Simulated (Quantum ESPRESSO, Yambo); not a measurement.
An input for Yambo 5.3.0 (HfS2 (1T monolayer)):

```
HF_and_locXC
gw0
dyson
ppa
em1d
rim_cut
rim_w
RandQpts= 3000000
RandGvec= 100 RL
CUTGeo= "slab z"
RandGvecW= 9 RL
EXXRLvcs= 50 Ry
VXCRLvcs= 200 Ry
Chimod= "HARTREE"
% BndsRnXp
 1 | 178 |
%
NGsBlkXp= 10.5 Ry
% LongDrXp
 1 | 1 | 0 |
%
% GbndRnge
 1 | 178 |
%
DysSolver= "n"
ExtendOut
PPAPntXp= 5 eV
% QPkrange
 1 | 1 | 11 | 14 |
 4 | 4 | 11 | 14 |
%
```

```sh
OMP_NUM_THREADS=1 mpirun -n 8 yambo -F gw7.in -J gw7 -C gw7 > gw7.log
```

The stored states that it reads are on a 6×6×1 mesh. The cell holds 3 atoms: 1 Hf and 2 S. Cell: a = 3.650 Å, b = 3.650 Å, c = 16.000 Å, α = 90.0°, β = 90.0°, γ = 120.0°. Vacuum lies along c.

Q: How long will it take on 8 MPI ranks of Arm Neoverse V1, shared host, and how much memory?

It took 4.9 min; on shared hardware allow 2.5 min to 9.8 min. Peak host memory was 4.2 GiB.

The screening grows as filled bands × empty bands × pairs of k points, times the square of the screening basis for the matrix.

[Paths, hosts, dates, memory and timing lines, banners, echoed tables and standing remarks are left out of the program output.]

[Logs are printed without paths, hosts, clocks, repeated set-up lines and the standing remarks that a program may print on its own settings, such as how far it seeks lower states.]

[Runs of the session that timed out or met a known fault of the program may be left out.]

[Hosts, paths, dates, database ids (printed as entryN), source tags and the programs' standing remarks are cut or masked in the printed files.]

[This study's Quantum ESPRESSO runs used version 7.5.]
